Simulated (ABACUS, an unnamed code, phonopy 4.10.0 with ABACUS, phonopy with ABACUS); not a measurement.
# Na3SeF (Pm-3m): converging finite-displacement phonons

Aim: how the phonons of Na3SeF (Pm-3m) from displaced cells move with one setting.

Calculated with ABACUS 3.10.1; DFT LDA, scalar-relativistic, plane waves, PseudoDojo norm-conserving pseudopotentials (first level).

The structure was built from a prototype and need not be the compound's stable phase.

### 1. The structure

It takes space group Pm-3m (No. 221, cubic). Conventional cell: a = 5.700 Å, b = 5.700 Å, c = 5.700 Å, α = 90.00°, β = 90.00°, γ = 90.00°. Nearest to F lie 12 Na at 4.03 Å. Nearest to Se lie 6 Na at 2.85 Å. Na has 2 Se at 2.85 Å nearest. Farther neighbours and most contacts between anions are not listed.

### 2. A probe with smearing

A cheap run with smearing and empty bands tells whether the crystal has a gap, which sets the smearing width and the k meshes later on.

This step: DFT LDA, scalar-relativistic, plane waves, PAW; PAW set soft_1 (unnamed code).

Input file input.yaml:

```yaml
crystal:
  lattice:
    - [5.7, 0.0, 0.0]
    - [0.0, 5.7, 0.0]
    - [0.0, 0.0, 5.7]
  atoms:
    - { symbol: F, position: [0.0, 0.0, 0.0] }
    - { symbol: Se, position: [0.5, 0.5, 0.5] }
    - { symbol: Na, position: [0.5, 0.5, 0.0] }
    - { symbol: Na, position: [0.5, 0.0, 0.5] }
    - { symbol: Na, position: [0.0, 0.5, 0.5] }
kpoints:
  mp_grid: { grid: [4, 4, 4] }
hamiltonian:
  xc: lda
  pseudopotentials: { kind: paw, paw: { folder: soft_1 }, xc_functional: pbe }
scf:
  occupations: { method: gaussian, width: 0.1 }
output:
  forces: true
  stress: true
  eigenvalues: true
```

The run is started by

```console
dft run input.yaml --threads 2 --pin off --max-ram 5120MiB --backend cpu --events-out ev --progress --plain --runs-dir out
```

Numbers of over 12 decimals in the logs are rounded to 6 here.

The program printed:

```text
Engine: dft, x86_64-unknown-linux-gnu
Pseudopotentials: kind: paw
Pseudopotential: F, paw, valence charge 7, recommended cutoff 420 eV (normal), soft_1/F.paw
Pseudopotential: Se, paw, valence charge 16, recommended cutoff 420 eV (normal), soft_1/Se.paw
Pseudopotential: Na, paw, valence charge 9, recommended cutoff 420 eV (normal), soft_1/Na.paw
Functional definition: SPW92
  exchange = slater_x
  correlation = pw_c
Crystal: 5 atoms, lattice volume = 185.193 Å³
Basis set: ecut = 420 eV, 3695 PW (Γ)
Bands: 30, of which v1, the nominal top of the filled ones, is band 25 counted from 1 (24 counted from 0)
Symmetry: 48 space group operations
Space group: Pm-3m (ITA 221), of the structure as read, at distance tolerance 5.7e-5 Å
k-points: 10 of 64
Non-local potential: F, projectors of the file, l = 0: 2, l = 1: 2, l = 2: 1
Non-local potential: Se, projectors of the file, l = 0: 2, l = 1: 2, l = 2: 3, l = 3: 1
[...]
Σ components = -10579.379505   (vs F -10579.379505, Δ=0.00e0)
--- Forces (eV/Å), atoms counted from 1 ---
  atom   1  F     -0.00000000     0.00000000    -0.00000000
  atom   2  Se    -0.00000000    -0.00000000    -0.00000000
  atom   3  Na     0.00000000    -0.00000000     0.00000000
  atom   4  Na     0.00000000    -0.00000000     0.00000000
  atom   5  Na     0.00000000     0.00000000     0.00000000
  max |Σ_I F_I| component: 1.77e-28 eV/Å
--- Stress (GPa, compression-positive) ---
       -2.829473       0.000000       0.000000
        0.000000      -2.829473       0.000000
        0.000000       0.000000      -2.829473
  P = ⅓ Tr σ = -2.8295 GPa (-28.295 kbar)
--- Band table (eV; the first three rows and the last of 10) ---
  k-point 0: bands = [... 21 lower, -1.5450, -0.9677, -0.9677, -0.9677, 0.8640, 3.8940, 3.8940, 6.2297]
  k-point 1: bands = [... 21 lower, -1.5089, -1.0662, -0.9915, -0.9915, 1.4079, 3.7834, 4.1601, 5.5684]
  k-point 2: bands = [... 21 lower, -1.4682, -1.1276, -1.0197, -1.0197, 2.1447, 3.1586, 4.6755, 5.1899]
  k-point 9: bands = [... 21 lower, -1.8789, -1.0841, -1.0841, -1.0841, 3.5172, 3.5172, 3.5172, 5.3288]
[key lines of the parts left out:]
SCF converged after 10 iterations
Free energy (F): -10579.379505 eV
Fermi energy:    -0.047160 eV
```

It took 1.5 s on 2 threads of INTEL XEON PLATINUM 8581C at 2.10GHz (Emerald Rapids), shared host; peak memory 0.45 GiB; 2.7 s of CPU time.

Worked out from the results:

```
pressure          : -2.829 GPa
gap on the k-mesh : 1.832 eV
volume per atom   : 37.04 Å³
```

A gap of 1.8 eV opens on this mesh, so the crystal is taken as an insulator; the start stands at -2.8 GPa.

### 3. Relaxing the cell, ABACUS LDA

A level has its own equilibrium cell, which is sought here. Plane waves with PseudoDojo NC potentials: the basis doesn't move with the atoms and converges with the cutoff.

This step: DFT LDA, scalar-relativistic, plane waves, PseudoDojo norm-conserving pseudopotentials (ABACUS 3.10.1).

Input file relax.py:

```python
import os
import numpy as np
from ase.io import read, write
import re
import subprocess
from ase.calculators.calculator import Calculator, all_changes
from ase.data import atomic_masses, atomic_numbers
from ase.units import Bohr, GPa
from ase.constraints import FixSymmetry
from ase.optimize import BFGS
from ase.filters import FrechetCellFilter

INPUT = """INPUT_PARAMETERS
calculation scf
basis_type pw
dft_functional lda
ecutwfc 92.0
pseudo_dir ../pseudo
smearing_method gauss
smearing_sigma 0.002
scf_thr 1e-10
scf_nmax 200
mixing_type broyden
mixing_beta 0.5
symmetry 1
cal_force 1
cal_stress 1
"""
KPT = "K_POINTS\n0\nGamma\n4 4 4 0 0 0\n"


class Abacus(Calculator):
    implemented_properties = ['energy', 'free_energy', 'forces', 'stress']

    def calculate(self, atoms=None, properties=None, system_changes=all_changes):
        super().calculate(atoms, properties, system_changes)
        a, d = self.atoms, self.directory
        elements = list(dict.fromkeys(a.symbols))
        stru = 'ATOMIC_SPECIES\n' + ''.join(f'{e} {atomic_masses[atomic_numbers[e]]:.4f} {e}.upf\n' for e in elements)
        stru += f'\nLATTICE_CONSTANT\n{1 / Bohr:.10f}\n\nLATTICE_VECTORS\n' + ''.join('%.10f %.10f %.10f\n' % tuple(v) for v in a.cell)
        stru += '\nATOMIC_POSITIONS\nDirect\n'
        for e in elements:
            x = a.get_scaled_positions(wrap=False)[a.symbols == e]
            stru += f'\n{e}\n0.0\n{len(x)}\n' + ''.join('%.10f %.10f %.10f 1 1 1\n' % tuple(v) for v in x)
        os.makedirs(d, exist_ok=True)
        for name, text in (('INPUT', INPUT), ('KPT', KPT), ('STRU', stru)):
            open(f'{d}/{name}', 'w').write(text)
        subprocess.run('abacus > abacus.out', shell=True, cwd=d, check=True)
        log = open(f'{d}/OUT.ABACUS/running_scf.log').read()
        if 'convergence has not been achieved' in log:
            raise RuntimeError('SCF not converged')
        rows = lambda head, n, k: np.array([l.split()[-3:] for l in log.split(head)[-1].split('\n') if len(l.split()) == k and re.search(r'\d\.\d', l)][:n], float)
        self.results['energy'] = self.results['free_energy'] = float(re.findall(r'!FINAL_ETOT_IS\s+(\S+)', log)[-1])
        self.results['forces'] = rows('TOTAL-FORCE (eV/Angstrom)', len(a), 4)
        if 'TOTAL-STRESS' in log:
            self.results['stress'] = -rows('TOTAL-STRESS (KBAR)', 3, 3).flat[[0, 4, 8, 5, 2, 1]] * 0.1 * GPa


def calculator(label):
    return Abacus(directory=label)

atoms = read('POSCAR')
atoms.set_constraint(FixSymmetry(atoms, symprec=1e-3))
atoms.calc = calculator('relax')
opt = BFGS(FrechetCellFilter(atoms), trajectory='relax.traj')
if not opt.run(fmax=0.002, steps=80):
    raise RuntimeError('relaxation not converged')
print('cell', atoms.cell.cellpar().round(4), 'volume per atom', round(atoms.get_volume() / len(atoms), 4))
```

Input file POSCAR:

```
F  Se Na
 1.0000000000000000
     5.7000000000000002    0.0000000000000000    0.0000000000000000
     0.0000000000000000    5.7000000000000002    0.0000000000000000
     0.0000000000000000    0.0000000000000000    5.7000000000000002
 F   Se  Na 
   1   1   3
Direct
  0.0000000000000000  0.0000000000000000  0.0000000000000000
  0.5000000000000000  0.5000000000000000  0.5000000000000000
  0.5000000000000000  0.5000000000000000  0.0000000000000000
  0.5000000000000000  0.0000000000000000  0.5000000000000000
  0.0000000000000000  0.5000000000000000  0.5000000000000000
```

The run is started by

```console
OMP_NUM_THREADS=2 python relax.py
```

The program printed:

```text
Info: Local MPI proc number: 1,OpenMP thread number: 2,Total thread number: 2,Local thread limit: 80
Info: Local MPI proc number: 1,OpenMP thread number: 2,Total thread number: 2,Local thread limit: 80
```

The run was cut off at its time limit.

No relaxed cell came of it, so the runs below take the starting cell.

### 4. Displaced cells, k mesh 1×1×1

At the zone centre all cells move alike, so single atoms of the unit cell are moved, by 0.02 Å along the few directions that symmetry leaves unlike. No relaxation ended before, so this is the starting cell.

forces.py, as its differences from relax.py of step 3:

```diff
@@ -8,5 +8,3 @@
 from ase.units import Bohr, GPa
-from ase.constraints import FixSymmetry
-from ase.optimize import BFGS
-from ase.filters import FrechetCellFilter
+from glob import glob
 
@@ -16,3 +14,3 @@
 dft_functional lda
-ecutwfc 92.0
+ecutwfc 78.0
 pseudo_dir ../pseudo
@@ -26,5 +24,5 @@
 cal_force 1
-cal_stress 1
+cal_stress 0
 """
-KPT = "K_POINTS\n0\nGamma\n4 4 4 0 0 0\n"
+KPT = "K_POINTS\n0\nGamma\n1 1 1 0 0 0\n"
 
@@ -61,8 +59,8 @@
 
-atoms = read('POSCAR')
-atoms.set_constraint(FixSymmetry(atoms, symprec=1e-3))
-atoms.calc = calculator('relax')
-opt = BFGS(FrechetCellFilter(atoms), trajectory='relax.traj')
-if not opt.run(fmax=0.002, steps=80):
-    raise RuntimeError('relaxation not converged')
-print('cell', atoms.cell.cellpar().round(4), 'volume per atom', round(atoms.get_volume() / len(atoms), 4))
+forces = []
+for name in sorted(glob('POSCAR-*')):
+    atoms = read(name, format='vasp')
+    atoms.calc = calculator(name.replace('POSCAR', 'disp'))
+    forces.append(atoms.get_forces())
+    print(name, 'energy', round(atoms.get_potential_energy(), 6), 'eV  largest force', round(float(abs(forces[-1]).max()), 5), 'eV/A', flush=True)
+np.save('forces.npy', np.array(forces))
```

POSCAR is that of step 3.

Input file displace.py:

```python
import phonopy
from phonopy.interface.calculator import read_crystal_structure, write_supercells_with_displacements

cell, info = read_crystal_structure('POSCAR', interface_mode='vasp')
ph = phonopy.Phonopy(cell, supercell_matrix=[1, 1, 1], primitive_matrix='P')
ph.generate_displacements(distance=0.02)
write_supercells_with_displacements('vasp', ph.supercell, ph.supercells_with_displacements)
ph.save('phonopy_disp.yaml')
print(len(ph.supercells_with_displacements), 'displaced supercells of', len(ph.supercell), 'atoms')
```

The run is started by

```console
python displace.py
OMP_NUM_THREADS=2 python forces.py
```

The program printed:

```text
Info: Local MPI proc number: 1,OpenMP thread number: 2,Total thread number: 2,Local thread limit: 80
POSCAR-001 energy -7690.95173 eV  largest force 0.01233 eV/A
Info: Local MPI proc number: 1,OpenMP thread number: 2,Total thread number: 2,Local thread limit: 80
POSCAR-002 energy -7690.951033 eV  largest force 0.0551 eV/A
Info: Local MPI proc number: 1,OpenMP thread number: 2,Total thread number: 2,Local thread limit: 80
POSCAR-003 energy -7690.951343 eV  largest force 0.03682 eV/A
```

Worked out from the results:

| Quantity | Value |
| --- | --- |
| net force left over, by displaced cell | 0, 0, 0 eV/Å |

The largest force components lie between 0.012 and 0.055 eV/Å.

### 5. From forces to phonons, k mesh 1×1×1

Forces over shifts give the constants, symmetry fills in the rest, and the drift of the forces is removed so that the acoustic modes vanish at Γ.

Input file phonons.py:

```python
import numpy as np
import phonopy

ph = phonopy.load('phonopy_disp.yaml', produce_fc=False, is_nac=False)
f = np.load('forces.npy')
ph.forces = f - f.mean(axis=1, keepdims=True)
ph.produce_force_constants()
ph.symmetrize_force_constants()
ph.run_qpoints([[0, 0, 0]])
print('THz', np.round(ph.qpoints.frequencies[0], 3))
ph.set_irreps([0, 0, 0], degeneracy_tolerance=0.05)
ph.show_irreps()
```

The run is started by

```console
python phonons.py
```

The program printed:

```text
THz [-3.71  -3.71  -3.71  -1.146 -1.146 -1.146 -0.    -0.     0.     2.967
  2.967  2.967  5.745  5.745  5.745]

-------------------------------
  Irreducible representations
-------------------------------
q-point: [0. 0. 0.]
Point group: m-3m
Point group at q-point: m-3m

Original rotation matrices:

     1         2         3         4         5         6
 --------  --------  --------  --------  --------  --------
  1  0  0  -1  0  0   0 -1  0   0  1  0  -1  0  0   1  0  0
  0  1  0   0 -1  0   1  0  0  -1  0  0   0 -1  0   0  1  0
  0  0  1   0  0 -1   0  0  1   0  0 -1   0  0  1   0  0 -1

     7         8         9        10        11        12
 --------  --------  --------  --------  --------  --------
  0  1  0   0 -1  0   1  0  0  -1  0  0   0 -1  0   0  1  0
 -1  0  0   1  0  0   0 -1  0   0  1  0  -1  0  0   1  0  0
  0  0  1   0  0 -1   0  0 -1   0  0  1   0  0 -1   0  0  1

    13        14        15        16        17        18
 --------  --------  --------  --------  --------  --------
 -1  0  0   1  0  0   0  1  0   0 -1  0   0  0  1   0  0 -1
  0  1  0   0 -1  0   1  0  0  -1  0  0   1  0  0  -1  0  0
  0  0 -1   0  0  1   0  0 -1   0  0  1   0  1  0   0 -1  0

    19        20        21        22        23        24
 --------  --------  --------  --------  --------  --------
  0  0  1   0  0 -1   0  0  1   0  0 -1   0  0  1   0  0 -1
  0 -1  0   0  1  0  -1  0  0   1  0  0   0  1  0   0 -1  0
  1  0  0  -1  0  0   0 -1  0   0  1  0  -1  0  0   1  0  0

    25        26        27        28        29        30
 --------  --------  --------  --------  --------  --------
  0  0 -1   0  0  1   0  0 -1   0  0  1   0  0 -1   0  0  1
  1  0  0  -1  0  0   0 -1  0   0  1  0  -1  0  0   1  0  0
  0 -1  0   0  1  0  -1  0  0   1  0  0   0  1  0   0 -1  0

    31        32        33        34        35        36
 --------  --------  --------  --------  --------  --------
  0  0 -1   0  0  1   0  1  0   0 -1  0   1  0  0  -1  0  0
[...]
37        38        39        40        41        42
 --------  --------  --------  --------  --------  --------
[...]
43        44        45        46        47        48
 --------  --------  --------  --------  --------  --------
[...]
Transformation matrix:

 1.000  0.000  0.000
 0.000  1.000  0.000
 0.000  0.000  1.000

Rotation matrices after transformation matrix:

     E         i        C4        S4       C4^2       sgh
 --------  --------  --------  --------  --------  --------
[...]
C4        S4       C4^2       sgh       C2        sgd
 --------  --------  --------  --------  --------  --------
[...]
C4^2       sgh       C2        sgd       C3        S6
 --------  --------  --------  --------  --------  --------
[...]
C2        sgd       C3        S6        C4        S4
 --------  --------  --------  --------  --------  --------
[...]
C3        S6        C2        sgd       C3        S6
 --------  --------  --------  --------  --------  --------
[...]
C4        S4        C3        S6        C4        S4
 --------  --------  --------  --------  --------  --------
[...]
0  1  0   0 -1  0   0  0  1   0  0 -1   0  0  1   0  0 -1
  1  0  0  -1  0  0   1  0  0  -1  0  0   0 -1  0   0  1  0

    C3        S6        C2        sgd       C3        S6
 --------  --------  --------  --------  --------  --------
  0 -1  0   0  1  0  -1  0  0   1  0  0   0 -1  0   0  1  0
  0  0  1   0  0 -1   0  0  1   0  0 -1   0  0 -1   0  0  1
 -1  0  0   1  0  0   0  1  0   0 -1  0   1  0  0  -1  0  0

    C2        sgd       C3        S6        C4        S4
 --------  --------  --------  --------  --------  --------
 -1  0  0   1  0  0   0  1  0   0 -1  0   1  0  0  -1  0  0
  0  0 -1   0  0  1   0  0 -1   0  0  1   0  0 -1   0  0  1
  0 -1  0   0  1  0  -1  0  0   1  0  0   0  1  0   0 -1  0

Character table:

  1 (  -3.710): T1u
    ( 3,   0.0) ( 3, 180.0) ( 1,   0.0) ( 1, 180.0) ( 1, 180.0) ( 1,   0.0)
    ( 1,   0.0) ( 1, 180.0) ( 1, 180.0) ( 1,   0.0) ( 1, 180.0) ( 1,   0.0)
    ( 1, 180.0) ( 1,   0.0) ( 1, 180.0) ( 1,   0.0) ( 0,   0.0) ( 0,   0.0)
    ( 1, 180.0) ( 1,   0.0) ( 0,   0.0) ( 0,   0.0) ( 1,   0.0) ( 1, 180.0)
    ( 0,   0.0) ( 0,   0.0) ( 1, 180.0) ( 1,   0.0) ( 0,   0.0) ( 0,   0.0)
    ( 1,   0.0) ( 1, 180.0) ( 0,   0.0) ( 0,   0.0) ( 1,   0.0) ( 1, 180.0)
    ( 0,   0.0) ( 0,   0.0) ( 1, 180.0) ( 1,   0.0) ( 0,   0.0) ( 0,   0.0)
    ( 1, 180.0) ( 1,   0.0) ( 0,   0.0) ( 0,   0.0) ( 1,   0.0) ( 1, 180.0)

  4 (  -1.146): T2u
    ( 3,   0.0) ( 3, 180.0) ( 1, 180.0) ( 1,   0.0) ( 1, 180.0) ( 1,   0.0)
    ( 1, 180.0) ( 1,   0.0) ( 1, 180.0) ( 1,   0.0) ( 1,   0.0) ( 1, 180.0)
    ( 1, 180.0) ( 1,   0.0) ( 1,   0.0) ( 1, 180.0) ( 0,   0.0) ( 0,   0.0)
    ( 1,   0.0) ( 1, 180.0) ( 0,   0.0) ( 0,   0.0) ( 1, 180.0) ( 1,   0.0)
    ( 0,   0.0) ( 0,   0.0) ( 1,   0.0) ( 1, 180.0) ( 0,   0.0) ( 0,   0.0)
    ( 1, 180.0) ( 1,   0.0) ( 0,   0.0) ( 0,   0.0) ( 1, 180.0) ( 1,   0.0)
    ( 0,   0.0) ( 0,   0.0) ( 1,   0.0) ( 1, 180.0) ( 0,   0.0) ( 0,   0.0)
    ( 1,   0.0) ( 1, 180.0) ( 0,   0.0) ( 0,   0.0) ( 1, 180.0) ( 1,   0.0)

  7 (  -0.000): T1u
[...]
10 (   2.967): T1u
[...]
13 (   5.745): T1u
    ( 3,   0.0) ( 3, 180.0) ( 1,   0.0) ( 1, 180.0) ( 1, 180.0) ( 1,   0.0)
    ( 1,   0.0) ( 1, 180.0) ( 1, 180.0) ( 1,   0.0) ( 1, 180.0) ( 1,   0.0)
    ( 1, 180.0) ( 1,   0.0) ( 1, 180.0) ( 1,   0.0) ( 0,   0.0) ( 0,   0.0)
    ( 1, 180.0) ( 1,   0.0) ( 0,   0.0) ( 0,   0.0) ( 1,   0.0) ( 1, 180.0)
    ( 0,   0.0) ( 0,   0.0) ( 1, 180.0) ( 1,   0.0) ( 0,   0.0) ( 0,   0.0)
    ( 1,   0.0) ( 1, 180.0) ( 0,   0.0) ( 0,   0.0) ( 1,   0.0) ( 1, 180.0)
    ( 0,   0.0) ( 0,   0.0) ( 1, 180.0) ( 1,   0.0) ( 0,   0.0) ( 0,   0.0)
    ( 1, 180.0) ( 1,   0.0) ( 0,   0.0) ( 0,   0.0) ( 1,   0.0) ( 1, 180.0)
```

Numbers from this step:

```
highest optical zone-centre mode (no LO-TO term) : 191.6 cm⁻¹
lowest optical zone-centre mode                  : -123.8 cm⁻¹
```

No LO-TO term; unit eigenvectors of the mass-weighted matrix. Modes at Γ, with each element's share of the kinetic energy (negative means imaginary):

```csv
mode,frequency (cm⁻¹),symmetry,F %,Se %,Na %
1,-123.8,T1u,70,0,30
2,-123.8,T1u,70,0,30
3,-123.8,T1u,70,0,30
4,-38.2,T2u,0,0,100
5,-38.2,T2u,0,0,100
6,-38.2,T2u,0,0,100
7,0.0,T1u,11,47,41
8,0.0,T1u,11,47,41
9,0.0,T1u,11,47,41
10,99.0,T1u,19,37,45
11,99.0,T1u,19,37,45
12,99.0,T1u,19,37,45
13,191.6,T1u,0,16,84
14,191.6,T1u,0,16,84
15,191.6,T1u,0,16,84
```

Displacements in mode 1 (-123.8 cm⁻¹), the largest set to 1:
```
F1   0.04  1.00  0.17
Se2  0.00  0.01  0.00
Na3 -0.02 -0.42  0.00
Na4 -0.02 -0.01 -0.07
Na5  0.00 -0.42 -0.07
```

Displacements in mode 4 (-38.2 cm⁻¹), the largest set to 1:
```
F1   0.00  0.00  0.00
Se2  0.00  0.00  0.00
Na3 -0.25  0.46  0.00
Na4  0.25  0.00  1.00
Na5  0.00 -0.46 -1.00
```

The lowest optical mode at Γ is imaginary, 124i cm⁻¹.

### 6. Forces on displaced atoms, k mesh 2×2×2

Forces are sums over the zone, so the k mesh is scanned at a fixed cell. No relaxation ended before, so this is the starting cell.

forces.py: that of step 4 with these lines changed.

```diff
@@ -26,3 +26,3 @@
 """
-KPT = "K_POINTS\n0\nGamma\n1 1 1 0 0 0\n"
+KPT = "K_POINTS\n0\nGamma\n2 2 2 0 0 0\n"
```

POSCAR is that of step 4.

displace.py is that of step 4.

The run is started by

```console
python displace.py
OMP_NUM_THREADS=2 python forces.py
```

The program printed:

```text
Info: Local MPI proc number: 1,OpenMP thread number: 2,Total thread number: 2,Local thread limit: 80
POSCAR-001 energy -7692.376523 eV  largest force 0.01005 eV/A
Info: Local MPI proc number: 1,OpenMP thread number: 2,Total thread number: 2,Local thread limit: 80
POSCAR-002 energy -7692.375747 eV  largest force 0.06562 eV/A
Info: Local MPI proc number: 1,OpenMP thread number: 2,Total thread number: 2,Local thread limit: 80
POSCAR-003 energy -7692.376128 eV  largest force 0.03994 eV/A
```

The largest force components lie between 0.010 and 0.066 eV/Å.

(Continued in part 2 of 2.)

[Host names and launcher messages were left out of these logs when they were recorded.]

[Logs are printed without paths, hosts, clocks, repeated set-up lines and the standing remarks that a program may print on its own settings, such as how far it seeks lower states.]

[Hosts, paths, dates, database ids (printed as entryN), source tags and the programs' standing remarks are cut or masked in the printed files.]
